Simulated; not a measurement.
# From PBEsol to G0W0: SnC (honeycomb multilayer), part 2 of 2

Wanted: the gap of SnC (honeycomb multilayer) with a many-body correction, and the time that it takes.

PBEsol, then G0W0 on it, plane waves, PAW. Known limits of the many-body steps: finite bands, screening cutoff and k mesh; no spin-orbit coupling in G0W0; screening cutoff under 40 eV in some runs.

So far. Step 2 (The PBEsol band structure): Over mesh and path the gap is 0.843 eV, from k = (0.200, 0.200, 0.000) to k = Γ. The least direct gap found is 1.304 eV, at k = Γ. On the 6×6×1 mesh alone the same run gives 0.885 eV, so that mesh misses an edge of PBEsol: 0.885 − 0.843 = +0.042 eV. The program's warnings for this run: xc potential rough in thin density. Step 3 (One-shot GW): Over all 7 irreducible mesh points the G0W0 gap is 1.708 eV, from k = (0.167, 0.167, 0.000) to k = Γ.

### 4. Spin-orbit coupling in PBEsol

This run has two-component orbitals with spin-orbit coupling.

This step: DFT, PBEsol with spin-orbit coupling, plane waves, PAW; PAW set soft_1.

input.yaml reads:

```yaml
crystal:
  lattice:
    - [3.6860848955, 0.0, 0.0]
    - [-1.8430424477, 3.19224316, 0.0]
    - [0.0, 0.0, 28.1]
  atoms:
    - { symbol: Sn, position: [0.3333333333, 0.6666666667, 0.4568377378] }
    - { symbol: C, position: [0.6666666667, 0.3333333333, 0.4578987507] }
    - { symbol: Sn, position: [0.6666666667, 0.3333333333, 0.5431622622] }
    - { symbol: C, position: [0.3333333333, 0.6666666667, 0.5421012493] }
  periodic: [true, true, false]
kpoints:
  mp_grid: { grid: [6, 6, 1] }
  band_path:
    path:
      - [0.0, 0.0, 0.0]
      - [0.5, 0.0, 0.0]
      - [0.3333333333, 0.3333333333, 0.0]
      - [0.2, 0.2, 0.0]
    npoints: 1
hamiltonian:
  xc: pbesol
  pseudopotentials: { kind: paw_fr, paw: { folder: soft_1 }, xc_functional: pbe }
scf:
  occupations: { method: fermi_dirac, width: 0.02 }
  n_extra_bands: 10
magnetization:
  noncollinear: true
  spin_orbit: true
output:
  eigenvalues: true
```

Run with:

```
dft run input.yaml --threads 4 --pin off --max-ram 17510MiB --backend cpu --events-out ev --progress --plain --runs-dir out
```

Numbers of over 12 decimals in the logs are rounded to 6 here.

Log:

```text
[...]
non-collinear run that drives no moment, with spin-orbit: no starting moment large enough to seed its density (crystal.atoms[].spin), no starting occupations that ask for one, no magnetisation constraint and no magnetic field, so the semilocal B_xc is pinned to zero
Crystal: 4 atoms, lattice volume = 330.649 Å³
Basis set: ecut = 420 eV, 6477 PW (Γ)
Bands: 46, of which v1, the nominal top of the filled ones, is band 36 counted from 1 (35 counted from 0)
Symmetry: 12 space group operations + 12 with time reversal
[...]
k-points: 7 of 36
Projection manifold: j_resolved (fully-relativistic pseudo-atomic orbitals)
[...]
SCF iter   1: F=—  HF=-12396.548682 eV  |F-HF|=—  |Δ(HF+E_count)|=         —  Δρ=5.15e-2  dr2=1.57e1  dr2_m=0.00e0 (ungated)  ethr=3.10e-3  |M|=0.00e0 ∫|m|=0.00e0 μB  |m|>n=0.0e0 m-floor=0.0e0 τ_xc=0.0e0  β_m=0.30  ⟨swp⟩=14.4  Hψ=1265  notcnv=0
[...]
SCF iter   9: F=-12392.335011 eV  HF=-12392.335011 eV  |F-HF|=4.08e-8  |Δ(HF+E_count)|=   5.68e-7  Δρ=3.37e-6  dr2=5.80e-8  dr2_m=0.00e0 (ungated)  ethr=2.78e-10  |M|=0.00e0 ∫|m|=0.00e0 μB  |m|>n=0.0e0 m-floor=0.0e0 τ_xc=0.0e0  ⟨swp⟩=32.3  Hψ=1481  notcnv=0
SCF 1 converged in 9 iterations: F = -12392.335011 eV  dr2 = 5.80e-8
[...]
SCF converged after 9 iterations
Magnetization: |M| = 0.0000 μB,  M = (+0.0000, +0.0000, +0.0000) μB
Absolute magnetization: 0.0000 μB (∫|m|)
  site 0: m = (+0.0000, +0.0000, +0.0000) μB, |m| = 0.0000 μB  (R = 0.88 Å)
  site 1: m = (+0.0000, +0.0000, +0.0000) μB, |m| = 0.0000 μB  (R = 0.88 Å)
  site 2: m = (+0.0000, +0.0000, +0.0000) μB, |m| = 0.0000 μB  (R = 0.88 Å)
  site 3: m = (+0.0000, +0.0000, +0.0000) μB, |m| = 0.0000 μB  (R = 0.88 Å)
Free energy (F): -12392.335011 eV
[...]
Internal energy: -12392.335011 eV  (E = F + TS)
E sigma→0 (E₀):  -12392.335011 eV
Fermi energy:    -3.797346 eV
[...]
--- Band table (eV; the first three rows and the last of 7) ---
  k-point 0: bands = [... 32 lower, -4.7299, -4.7299, -4.6446, -4.6446, -3.3707, -3.3707, -2.2100, -2.2100, ... 6 higher]
  k-point 1: bands = [... 32 lower, -5.1459, -5.1459, -4.7734, -4.7734, -2.0632, -2.0632, -1.5371 (-1.5371°), -1.5371 (-1.5371°), ... 6 higher]
  k-point 2: bands = [... 32 lower, -5.9170, -5.9170, -4.5684, -4.5684, -2.4498, -2.4498, -1.3815, -1.3815, ... 6 higher]
  k-point 6: bands = [... 32 lower, -5.4057, -5.4057, -5.3901, -5.3901, -0.9233, -0.9233, -0.9122, -0.9122, ... 6 higher]
  ° read free of the cell's end (the report's vacuum.weakly_bound_levels)
```

The job ended after 12 s (4 threads of Arm Neoverse V1, shared host; peak memory 1.2 GiB).

This step gave:

```yaml
gap: 0.8473 eV
valence_top_at: k = (0.200, 0.200, 0.000)
conduction_bottom_at: Γ
least_direct_gap: 1.274 eV
cell_height: 28.1 Å
thickness_between_outer_atoms: 2.426 Å
ionisation_potential_top_face: 4.218 eV
electron_affinity_top_face: 3.371 eV
```

Over mesh and listed points the gap is 0.847 eV, from k = (0.200, 0.200, 0.000) to k = Γ. The least direct gap found is 1.274 eV, at k = Γ. On the 6×6×1 mesh alone the same run gives 0.889 eV, so that mesh misses an edge of PBEsol+SOC: 0.889 − 0.847 = +0.042 eV. PBEsol+SOC against PBEsol: 0.847 − 0.843 = +0.004 eV, with the same mesh, set of files (read in its fully relativistic form for the spin-orbit run) and cutoff, and both edges at the same k points. The spin-orbit run sees mesh and listed points alone, so its gap is an upper bound: the coupling can move an edge off these points, and the change over the zone, its sign included where it is small, is not known.

### 5. The runs together

Each gap is the least one over the points named; times are wall times on shared hosts, not benchmarks. A G0W0 time includes the run's own self-consistent start. Runs with listed points see these and the mesh alone, so an edge that moves elsewhere is missed. Rows marked * are further runs, not shown as steps, whose inputs differ from the G0W0 step on the same start in the columns given; solver thresholds can differ too.

```tsv
level	mesh	files, cutoff	bands summed, screening	points	gap (eV)	valence top	conduction bottom	least direct gap (eV)	time
PBEsol	6×6×1	soft_1 PAW, 420 eV	-	mesh and path	0.843	(0.200, 0.200, 0.000)	Γ	1.304	3 s
PBEsol+SOC	6×6×1	soft_1 PAW, 420 eV	-	mesh and listed points	0.847	(0.200, 0.200, 0.000)	Γ	1.274	12 s
G0W0@PBEsol*	6×6×1	soft_1 PAW, 420 eV	180, 36 eV	all 7 irreducible mesh points	1.549	(0.167, 0.167, 0.000)	Γ	1.836	29 s
G0W0@PBEsol	6×6×1	soft_1 PAW, 420 eV	411, 65 eV	all 7 irreducible mesh points	1.708	(0.167, 0.167, 0.000)	Γ	2.074	2 min
```

### 6. Outcome

| Property | Result |
| --- | --- |
| PBEsol gap over mesh and path | 0.843 eV, from k = (0.200, 0.200, 0.000) to k = Γ |
| G0W0@PBEsol gap over all 7 irreducible mesh points | 1.708 eV, from k = (0.167, 0.167, 0.000) to k = Γ |
| PBEsol+SOC gap over mesh and listed points | 0.847 eV |
| GW settings | 6×6×1 mesh, 393 empty bands, screening to 65 eV, PAW set soft_1 files |
| known limits | finite bands, screening cutoff and k mesh; no spin-orbit coupling in G0W0; screening cutoff under 40 eV in some runs |

In words: Over all 7 irreducible mesh points the G0W0 gap is 1.708 eV, from k = (0.167, 0.167, 0.000) to k = Γ. The PBEsol gap of this run on the mesh is 0.885 eV. The two states that bound the G0W0 gap lie that far apart at the start, so the correction of the gap is 1.708 − 0.885 = +0.823 eV. The valence state moves by −4.441 − (−4.257) = −0.184 eV and the conduction state by −2.733 − (−3.372) = +0.639 eV, on the run's own scale; with 180 bands the edge states move by +0.116 and +0.781 eV, so the split between the edges depends on the bands and cutoff. Over mesh and path, PBEsol puts the valence top at k = (0.200, 0.200, 0.000), where no G0W0 correction was computed. The G0W0 gap over the whole zone is therefore not known from this run; at its settings it can only be equal to or under the 1.708 eV found, and no correction is carried over from another point. For the start itself the gap is 0.843 eV over mesh and path and 0.885 eV on the mesh of the G0W0 run. From 180 bands and 36 eV to 411 bands and 65 eV the gap moves by 1.708 − 1.549 = +0.159 eV; bands and screening cutoff rise together, so their parts are not told apart. Two runs can't test a law of convergence, so the limit is not known. PBEsol+SOC against PBEsol: 0.847 − 0.843 = +0.004 eV, with the same mesh, set of files (read in its fully relativistic form for the spin-orbit run) and cutoff, and both edges at the same k points. The spin-orbit run sees mesh and listed points alone, so its gap is an upper bound: the coupling can move an edge off these points, and the change over the zone, its sign included where it is small, is not known. What spin-orbit coupling does to the G0W0 levels was not computed, so no sum with the G0W0 gap is formed. The G0W0 runs are scalar-relativistic. No pair of G0W0 runs that differ in the mesh alone is shown (6×6×1 is a supercell whose nearest images lie 22 Å apart), so the error from the mesh is not known here. G0W0 is shown with one set of atomic data (soft_1 PAW), so the error from the files is not known here. A screening cutoff under 40 eV is crude: G0W0@PBEsol with 180 bands at 36 eV. Here neighbouring layers have come within bonding distance, so this is no stack of separate sheets.

[Paths, hosts, dates, memory and timing lines, banners, echoed tables and standing remarks are left out of the program output.]

[Logs are printed without paths, hosts, clocks, repeated set-up lines and the standing remarks that a program may print on its own settings, such as how far it seeks lower states.]

[Runs of the session that timed out or met a known fault of the program may be left out.]

[Cells called generated may have been cut or substituted from an entry of the Crystallography Open Database or the Materials Project.]

[Hosts, paths, dates, database ids (printed as entryN), source tags and the programs' standing remarks are cut or masked in the printed files.]
